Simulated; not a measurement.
# linear Y chain: period, moment and channels by functional, part 3 of 4

How many channels does the linear Y chain carry, and how sure is the answer?

DFT PBE, plane waves, PAW; relaxation of a chain's period (the session's first sound run).

So far, conductance of the lead as this run defines it (G₀): step 3 (the wire at its relaxed period, level PBE, cutoff 420 eV) 4.00; step 5 (PBEsol, another cell, k-mesh 1×1×28) 4.00. Also absolute moment (μB): step 6 (relaxation of atoms and period, cutoff 500 eV) 1.80.

## (7) The wire at its relaxed period, level r2SCAN, cutoff 500 eV

This step: DFT r2SCAN, plane waves, PAW; channels and complex bands of a perfect chain.

The channels are counted again under r2SCAN, at the period that it gave. Its window is narrower, to save time.

Contents of input.yaml:

```yaml
crystal:
  lattice:
    - [7.5, 0.0, 0.0]
    - [0.0, 7.5, 0.0]
    - [0.0, 0.0, 3.1986281723]
  atoms:
    - { symbol: "Y", position: [0.5, 0.5, 0.0], spin: 0.9 }
magnetization:
  spin_polarized: true
kpoints:
  mp_grid: { grid: [1, 1, 26] }
  band_path: { path: ["Γ", Z], npoints: 60 }
scf:
  occupations: { method: fermi_dirac, width: 0.05 }
hamiltonian:
  xc: r2scan
output:
  transmission:
    e_range: [-0.7, 0.7]
    de: 0.035
    kmesh: [1, 1]
    reduced_basis: true
    leads: [[0, 0]]
  dos: { projected: true, e_range: [-6, 4] }
```

Command:

```bash
dft run input.yaml --threads 4 --pin off --max-ram 8192MiB --backend cpu --events-out ev --progress --plain --runs-dir out
```

Numbers of over 12 decimals in the logs are rounded to 6 here.

Output:

```text
[...]
Crystal: 1 atoms, lattice volume = 179.923 Å³
Basis set: ecut = 500 eV, 4563 PW (Γ), exchange–correlation on 240×240×96 points (64 copies of the dense FFT grid, shifted against one another)
Bands: 10, of which v1, the nominal top of the filled ones, is band 6 counted from 1 (5 counted from 0)
Symmetry: 16 space group operations
[...]
k-points: 14 of 26
[...]
--- Band table (eV; the first three rows and the last of 28) ---
[...]
--- Transmission ---
  basis      : 593 plane waves across, 5 finite elements along
  points     : 1, standing for a mesh of 1 x 1
[...]
crystal 0  : Y1, at the sites [0, 0], period 3.1986 Å: whole cells are its period
[...]
filled         : 1.1 meV under the level at which it is neutral
    channels       : 4.000000e0 up, 1.000000e0 down
[...]
[key lines of the parts left out:]
SCF converged after 15 iterations
Magnetization: 1.8092 μB (6.4046 up, 4.5954 down)
Free energy (F): -3856.813632 eV
Fermi energy:    -0.505689 eV
```

Wall time 3.3 min (4 threads of Arm Neoverse N1, shared host); peak memory 1.9 GiB; 10 min of CPU time.

Open channels of the lead against energy, zero at the Fermi level:

| energy (eV) | spin up | spin down |
| --- | --- | --- |
| -0.700 | 3 | 1 |
| -0.665 | 3 | 1 |
| -0.630 | 3 | 1 |
| -0.595 | 4 | 1 |
| -0.560 | 4 | 1 |
| -0.525 | 4 | 1 |
| -0.490 | 4 | 1 |
| -0.420 | 4 | 1 |
| -0.385 | 4 | 1 |
| -0.350 | 4 | 1 |
| -0.315 | 4 | 1 |
| -0.280 | 4 | 1 |
| -0.245 | 4 | 1 |
| -0.210 | 4 | 1 |
| -0.175 | 4 | 1 |
| -0.140 | 4 | 1 |
| -0.105 | 4 | 1 |
| -0.070 | 4 | 1 |
| -0.035 | 4 | 1 |
| 0.000 | 4 | 1 |
| 0.035 | 4 | 1 |
| 0.070 | 4 | 1 |
| 0.105 | 4 | 1 |
| 0.140 | 4 | 1 |
| 0.175 | 4 | 1 |
| 0.210 | 5 | 1 |
| 0.245 | 5 | 1 |
| 0.280 | 5 | 1 |
| 0.315 | 5 | 1 |
| 0.350 | 5 | 1 |
| 0.385 | 5 | 2 |
| 0.420 | 6 | 2 |
| 0.490 | 6 | 2 |
| 0.525 | 6 | 2 |
| 0.560 | 6 | 2 |
| 0.595 | 6 | 2 |
| 0.630 | 6 | 4 |
| 0.665 | 6 | 4 |
| 0.700 | 6 | 4 |

At the computed energy nearest the Fermi level there are 4 spin-up and 1 spin-down channels, and the thermal average gives 2.50 G₀.

## (8) Relaxation of atoms and period

This step: DFT LDA, plane waves, PAW; relaxation of a chain's period.

The relaxation is repeated under another functional. LDA has no gradient terms and tends to overbind, so it marks the short end of the likely bond lengths.

input.yaml, the sections that differ from step 7:

```yaml
crystal:
  lattice:
    - [7.5, 0.0, 0.0]
    - [0.0, 7.5, 0.0]
    - [0.0, 0.0, 3.534]
  atoms:
    - { symbol: "Y", position: [0.5, 0.5, 0.0], spin: 1.0 }
kpoints:
  mp_grid: { grid: [1, 1, 23] }
hamiltonian:
  xc: lda
relax:
  cell: { fix: [a, b, alpha, beta, gamma] }
  max_steps: 60
# magnetization, scf: as in step 7
# output: removed
```

Output:

```text
[...]
Crystal: 1 atoms, lattice volume = 198.787 Å³
Basis set: ecut = 420 eV, 3891 PW (Γ)
Bands: 10, of which v1, the nominal top of the filled ones, is band 6 counted from 1 (5 counted from 0)
Symmetry: 16 space group operations
[...]
k-points: 12 of 23
[...]
Starting moments: Σ|m| = 1 μB on 1 of 1 site
[...]
-0.606309       0.000000       0.000000
        0.000000      -0.606309       0.000000
        0.000000       0.000000       0.023404
  P = ⅓ Tr σ = -0.3964 GPa (-3.964 kbar)
--- Relaxed structure (7 steps of the walk, 7 accepted, 1 SCFs on fresh bases) ---
[...]
cell:  # Å, volume = 158.7863 Å³
    - [7.5, 0.0, 0.0]
    - [0.0, 7.5, 0.0]
    - [0.0, 0.0, 2.822867]
  atoms:
    - { symbol: Y, position: [0.5, 0.5, 0.0] }
[key lines of the parts left out:]
SCF converged after 6 iterations
Magnetization: 0.0000 μB (5.5000 up, 5.5000 down)
Free energy (F): -3742.509611 eV
Fermi energy:    -0.539591 eV
```

Run time: 12 s. Hardware: 4 threads; peak memory 0.4 GiB.

Step by step:

| step | energy less that of the first step (eV) | largest force component (eV/Å) | pressure (GPa) | volume (Å³) |
| --- | --- | --- | --- | --- |
| 1 | 0.0000 | 0.0000 | -0.99 | 198.79 |
| 2 | -0.0646 | 0.0000 | -0.91 | 192.91 |
| 3 | -0.1629 | 0.0000 | -1.01 | 183.22 |
| 4 | -0.2648 | 0.0000 | -0.89 | 173.53 |
| 5 | -0.3277 | 0.0000 | -0.55 | 163.83 |
| 6 | -0.3345 | 0.0000 | -0.44 | 159.87 |
| 7 | -0.3347 | 0.0000 | -0.40 | 158.79 |
| 8* | -0.3347 | 0.0000 | -0.40 | 158.79 |

Relaxation steps marked * repeat the geometry before them on a plane-wave basis chosen anew for their cell, so energy and pressure can jump there.

| cell as run | before | after | change |
| --- | --- | --- | --- |
| c (Å) | 3.534 | 2.823 | -20.1 % |

The relaxed structure:

```
Y
1.0
     7.50000    0.00000    0.00000
     0.00000    7.50000    0.00000
     0.00000    0.00000    2.82287
Y
1
Direct
  0.50000 0.50000 0.00000
```

The cell's length comes to 2.823 Å, -5.5 % against the first run, with no moment. That is -20 % against the start, more than a small adjustment.

The cell shrank by 20.1 % in its periodic edges.

## (9) The wire at its relaxed period, level LDA, cutoff 420 eV

This step: DFT LDA, plane waves, PAW; channels and complex bands of a perfect chain.

The channels are counted again under LDA, at the period that it gave.

Contents of input.yaml:

```yaml
crystal:
  lattice:
    - [7.5, 0.0, 0.0]
    - [0.0, 7.5, 0.0]
    - [0.0, 0.0, 2.8228670985]
  atoms:
    - { symbol: "Y", position: [0.5, 0.5, 0.0] }
kpoints:
  mp_grid: { grid: [1, 1, 29] }
  band_path: { path: ["Γ", Z], npoints: 60 }
scf:
  occupations: { method: fermi_dirac, width: 0.05 }
hamiltonian:
  xc: lda
output:
  transmission:
    e_range: [-2, 2]
    de: 0.035
    kmesh: [1, 1]
    reduced_basis: true
    leads: [[0, 0]]
  dos: { projected: true, e_range: [-6, 4] }
```

Output:

```text
[...]
Crystal: 1 atoms, lattice volume = 158.786 Å³
Basis set: ecut = 420 eV, 3129 PW (Γ)
Bands: 10, of which v1, the nominal top of the filled ones, is band 6 counted from 1 (5 counted from 0)
Symmetry: 16 space group operations
[...]
k-points: 15 of 29
[...]
Fermi energy:    -0.528924 eV
[...]
--- Band table (eV; the first three rows and the last of 15) ---
[...]
--- Transmission ---
  basis      : 497 plane waves across, 4 finite elements along
  points     : 1, standing for a mesh of 1 x 1
[...]
crystal 0  : Y1, at the sites [0, 0], period 2.8229 Å: whole cells are its period
[...]
filled         : 4.8 meV over the level at which it is neutral
    channels       : 4.000000e0 a spin
[...]
[key lines of the parts left out:]
SCF converged after 6 iterations
Free energy (F): -3742.509492 eV
```

Wall time 13 s (4 threads); peak memory 0.44 GiB.

At the computed energy nearest the Fermi level there are 4 channels a spin, and the thermal average gives 4.00 G₀.

## (10) Side by side

Times are for 4 threads of Arm Neoverse N1, shared host. Results by setting:

| no. | level | conductance of the lead as this run defines it (G₀) | absolute moment (μB) | time | memory (GiB) |
| --- | --- | --- | --- | --- | --- |
| 1 | PBE | 4.000 | 0 | 15 s | 0.45 |
| 2 | PBEsol | 4.000 | 0 | 16 s | 0.46 |
| 3 | r2SCAN | 2.500 | 1.809 | 3.3 min | 1.9 |
| 4 | LDA | 4.000 | 0 | 13 s | 0.44 |

## (11) The relaxed wire, cutoff 900 eV

This step: DFT PBE, plane waves, PAW (JTH); relaxation of a chain's period.

The same functional on other atomic datasets tests how far the result hangs on the treatment of the cores. Against the first PBE run of this kind, the cutoff is 900 eV against 420.

Contents of input.yaml:

```yaml
crystal:
  lattice:
    - [7.5, 0.0, 0.0]
    - [0.0, 7.5, 0.0]
    - [0.0, 0.0, 3.534]
  atoms:
    - { symbol: "Y", position: [0.5, 0.5, 0.0], spin: 1.0 }
magnetization:
  spin_polarized: true
kpoints:
  mp_grid: { grid: [1, 1, 23] }
scf:
  occupations: { method: fermi_dirac, width: 0.05 }
hamiltonian:
  xc: pbe
  pseudopotentials: { kind: paw, source: jth }
relax:
  cell: { fix: [a, b, alpha, beta, gamma] }
  max_steps: 60
```

Output:

```text
[...]
-0.527556       0.000000       0.000000
        0.000000      -0.527556       0.000000
        0.000000       0.000000       0.002221
  P = ⅓ Tr σ = -0.3510 GPa (-3.510 kbar)
--- Relaxed structure (7 steps of the walk, 6 accepted, 1 SCFs on fresh bases) ---
[...]
cell:  # Å, volume = 168.0949 Å³
    - [7.5, 0.0, 0.0]
    - [0.0, 7.5, 0.0]
    - [0.0, 0.0, 2.988353]
  atoms:
    - { symbol: Y, position: [0.5, 0.5, 0.0] }
[key lines of the parts left out:]
SCF converged after 6 iterations
Magnetization: 0.0000 μB (5.5000 up, 5.5000 down)
Free energy (F): -3842.153147 eV
Fermi energy:    -0.418829 eV
```

The job ended after 1.8 min (4 threads; peak memory 0.86 GiB).

The cell's length comes to 2.988 Å, +0.0 % against the first run, with no moment. That is -15 % against the start, more than a small adjustment.

## (12) Relaxation of atoms and period

This step: DFT PBE, plane waves, PAW; relaxation of a chain's period.

No moment formed, so a run without spin should agree; this checks it and saves time.

input.yaml, the sections that differ from step 11:

```yaml
crystal:
  lattice:
    - [7.5, 0.0, 0.0]
    - [0.0, 7.5, 0.0]
    - [0.0, 0.0, 3.534]
  atoms:
    - { symbol: "Y", position: [0.5, 0.5, 0.0] }
hamiltonian:
  xc: pbe
# kpoints, scf, relax: as in step 11
# magnetization: removed
```

Output:

```text
[...]
Crystal: 1 atoms, lattice volume = 198.787 Å³
Basis set: ecut = 420 eV, 3891 PW (Γ), exchange–correlation on 108×108×48 points (8 copies of the dense FFT grid, shifted against one another)
Bands: 10, of which v1, the nominal top of the filled ones, is band 6 counted from 1 (5 counted from 0)
Symmetry: 16 space group operations
[...]
k-points: 12 of 23
[...]
--- Stress (GPa, compression-positive) ---
       -0.529069       0.000000      -0.000000
        0.000000      -0.529069       0.000000
       -0.000000       0.000000       0.027894
  P = ⅓ Tr σ = -0.3434 GPa (-3.434 kbar)
--- Relaxed structure (6 steps of the walk, 6 accepted, 1 SCFs on fresh bases) ---
[...]
cell:  # Å, volume = 167.9175 Å³
    - [7.5, 0.0, 0.0]
    - [0.0, 7.5, 0.0]
    - [0.0, 0.0, 2.985200]
  atoms:
    - { symbol: Y, position: [0.5, 0.5, 0.0] }
[key lines of the parts left out:]
SCF converged after 5 iterations
Free energy (F): -3845.872470 eV
Fermi energy:    -0.423092 eV
```

Wall time 5.2 s (4 threads); peak memory 0.39 GiB; 18 s of CPU time.

The cell's length comes to 2.985 Å, -0.1 % against the first run, with spin left out. That is -16 % against the start, more than a small adjustment.

## (13) The series together

Times are for 4 threads of Arm Neoverse N1, shared host. Results by setting:

| no. | level | cell length along the wire (Å) | absolute moment (μB) | time | memory (GiB) |
| --- | --- | --- | --- | --- | --- |
| 1 | PBE | 2.988 | 0 | 34 s | 0.47 |
| 2 | PBEsol | 2.918 | 0 | 15 s | 0.43 |
| 3 | r2SCAN | 3.199 | 1.799 | 39 s | 0.87 |
| 4 | LDA | 2.823 | 0 | 12 s | 0.4 |
| 5 | PBE, JTH files | 2.988 | 0 | 1.8 min | 0.86 |
| 6 | PBE, no spin | 2.985 | 0 | 5.2 s | 0.39 |

## (14) With spin-orbit coupling

This step: DFT PBE, plane waves, fully relativistic PAW; channels of a perfect chain with spin-orbit coupling.

Spin-orbit coupling mixes the spins and splits bands that cross or touch without it, so it can open or close channels. Fully relativistic datasets take the place of the scalar ones. The window is narrow, since spinor matrices are twice as large.

Contents of input.yaml:

```yaml
crystal:
  lattice:
    - [7.5, 0.0, 0.0]
    - [0.0, 7.5, 0.0]
    - [0.0, 0.0, 2.9878577559]
  atoms:
    - { symbol: "Y", position: [0.5, 0.5, 0.0] }
kpoints:
  mp_grid: { grid: [1, 1, 27] }
  band_path: { path: ["Γ", Z], npoints: 60 }
scf:
  occupations: { method: fermi_dirac, width: 0.05 }
hamiltonian:
  xc: pbe
  pseudopotentials: { kind: paw_fr }
output:
  transmission:
    e_range: [-0.42, 0.42]
    de: 0.035
    kmesh: [1, 1]
    reduced_basis: false
    leads: [[0, 0]]
magnetization:
  noncollinear: true
  spin_orbit: true
```

Output:

```text
[...]
non-collinear run that drives no moment, with spin-orbit: no starting moment large enough to seed its density (crystal.atoms[].spin), no starting occupations that ask for one, no magnetisation constraint and no magnetic field, so the semilocal B_xc is pinned to zero
Crystal: 1 atoms, lattice volume = 168.067 Å³
Basis set: ecut = 420 eV, 3289 PW (Γ)
Bands: 20, of which v1, the nominal top of the filled ones, is band 11 counted from 1 (10 counted from 0)
Symmetry: 16 space group operations + 16 with time reversal
[...]
k-points: 14 of 27
Projection manifold: j_resolved (fully-relativistic pseudo-atomic orbitals)
[...]
SCF iter   1: F=—  HF=-3847.200871 eV  |F-HF|=—  |Δ(HF+E_count)|=         —  Δρ=2.24e-2  dr2=2.23e0  dr2_m=0.00e0 (ungated)  ethr=3.10e-3  |M|=0.00e0 ∫|m|=0.00e0 μB  |m|>n=0.0e0 m-floor=0.0e0 τ_xc=0.0e0  β_m=1.00  ⟨swp⟩=10.1  Hψ=978  notcnv=0
[...]
spin=Noncollinear: LDOS preconditioning applied to the charge; magnetization (m_x, m_y, m_z) channels mix plain (no charge-response kernel on spin).
SCF iter   2: F=—  HF=-3846.502996 eV  |F-HF|=—  |Δ(HF+E_count)|=   6.98e-1  Δρ=7.79e-3  dr2=1.51e-1  dr2_m=0.00e0 (ungated)  ethr=3.10e-3  |M|=0.00e0 ∫|m|=0.00e0 μB  |m|>n=0.0e0 m-floor=0.0e0 τ_xc=0.0e0  β_m=1.00  ⟨swp⟩=2.9  Hψ=341  notcnv=0  defer=12
[...]
SCF iter   8: F=-3846.593514 eV  HF=-3846.593514 eV  |F-HF|=2.64e-8  |Δ(HF+E_count)|=   4.13e-7  Δρ=3.07e-6  dr2=9.68e-9  dr2_m=0.00e0 (ungated)  ethr=9.09e-10  |M|=0.00e0 ∫|m|=0.00e0 μB  |m|>n=0.0e0 m-floor=0.0e0 τ_xc=0.0e0  ⟨swp⟩=6.8  Hψ=573  notcnv=0
SCF 1 converged in 8 iterations: F = -3846.593514 eV  dr2 = 9.68e-9
[...]
transmission: 4 of 4 steps passed
SCF converged after 8 iterations
Magnetization: |M| = 0.0000 μB,  M = (+0.0000, +0.0000, +0.0000) μB
Absolute magnetization: 0.0000 μB (∫|m|)
  site 0: m = (+0.0000, +0.0000, +0.0000) μB, |m| = 0.0000 μB  (R = 1.23 Å)
Free energy (F): -3846.593514 eV
[...]
Internal energy: -3846.572661 eV  (E = F + TS)
E sigma→0 (E₀):  -3846.583087 eV
Entropy (-TS):   -0.020852 eV (-20.852 meV/atom)
Fermi energy:    -0.375567 eV
[...]
--- Band table (eV; the first three rows and the last of 14) ---
  k-point 0: bands = [... 7 lower, -22.6907, -2.7745, -2.7745, -0.6482, -0.6482, 0.0769, 0.0769, 0.3258, ... 5 higher]
  k-point 1: bands = [... 7 lower, -22.7085, -2.7282, -2.7282, -0.6093, -0.6093, 0.0935, 0.0935, 0.3410, ... 5 higher]
  k-point 2: bands = [... 7 lower, -22.7605, -2.5929, -2.5929, -0.4911, -0.4911, 0.1429, 0.1429, 0.3861, ... 5 higher]
  k-point 13: bands = [... 7 lower, -23.4425, -0.8994, -0.8994, -0.8730, -0.8730, 1.3148, 1.3148, 1.7188, ... 5 higher]
--- Transmission ---
  basis      : 497 plane waves across, 4 finite elements along
  points     : 1, standing for a mesh of 1 x 1
[...]
crystal 0  : Y1, at the sites [0, 0], period 2.9879 Å: whole cells are its period
[...]
filled         : 12.4 meV over the level at which it is neutral
    channels       : 4.000000e0 of both spins
[...]
```

Wall time 7.8 min (4 threads); peak memory 5.1 GiB; 29 min of CPU time.

Numbers from this step:

```
energy at zero smearing                                    : -3846.5831 eV
conductance of the lead as this run defines it             : 3.186 G₀
channels at the energy nearest the Fermi level, both spins : 4
```

Open channels of the lead, both spins against energy, zero at the Fermi level:

| energy (eV) | open channels of the lead, both spins |
| --- | --- |
| -0.420 | 6 |
| -0.385 | 6 |
| -0.350 | 6 |
| -0.315 | 6 |
| -0.245 | 8 |
| -0.210 | 8 |
| -0.175 | 8 |
| -0.140 | 8 |
| -0.105 | 8 |
| -0.070 | 8 |
| -0.035 | 8 |
| 0.000 | 4 |
| 0.035 | 4 |
| 0.070 | 8 |
| 0.105 | 8 |
| 0.140 | 8 |
| 0.175 | 8 |
| 0.210 | 8 |
| 0.245 | 8 |
| 0.315 | 8 |
| 0.350 | 8 |
| 0.385 | 8 |
| 0.420 | 8 |

The slowest values at each energy, most degenerate partners merged, listed up to 1.5 1/Å. The Im kz of the slowest decaying states by energy, zero at the Fermi level:

| energy (eV) | decay 1 (Å⁻¹) | decay 2 (Å⁻¹) | decay 3 (Å⁻¹) | decay 4 (Å⁻¹) |
| --- | --- | --- | --- | --- |
| -0.420 | 0.153 | 0.546 | 0.639 | 0.861 |
| -0.385 | 0.133 | 0.536 | 0.629 | 0.855 |
| -0.350 | 0.110 | 0.525 | 0.620 | 0.849 |
| -0.280 | 0.0339 | 0.503 | 0.600 | 0.837 |
| -0.245 | 0.491 | 0.590 | 0.831 | 0.842 |
| -0.210 | 0.479 | 0.580 | 0.824 | 0.835 |
| -0.175 | 0.467 | 0.569 | 0.818 | 0.829 |
| -0.140 | 0.454 | 0.558 | 0.812 | 0.823 |
| -0.070 | 0.427 | 0.536 | 0.799 | 0.810 |
| -0.035 | 0.413 | 0.524 | 0.792 | 0.804 |
| 0.000 | 0.00511 | 0.399 | 0.512 | 0.786 |
| 0.035 | 0.00442 | 0.384 | 0.500 | 0.779 |
| 0.070 | 0.368 | 0.487 | 0.772 | 0.784 |
| 0.140 | 0.333 | 0.461 | 0.758 | 0.771 |
| 0.175 | 0.314 | 0.447 | 0.751 | 0.764 |
| 0.210 | 0.294 | 0.433 | 0.744 | 0.757 |
| 0.245 | 0.273 | 0.417 | 0.736 | 0.750 |
| 0.280 | 0.249 | 0.402 | 0.729 | 0.743 |
| 0.350 | 0.192 | 0.368 | 0.714 | 0.728 |
| 0.385 | 0.156 | 0.350 | 0.706 | 0.721 |
| 0.420 | 0.109 | 0.330 | 0.698 | 0.713 |

(Part 3 of 4 ends here.)

[Logs are printed without paths, hosts, clocks, repeated set-up lines and the standing remarks that a program may print on its own settings, such as how far it seeks lower states.]

[Hosts, paths, dates, database ids (printed as entryN), source tags and the programs' standing remarks are cut or masked in the printed files.]
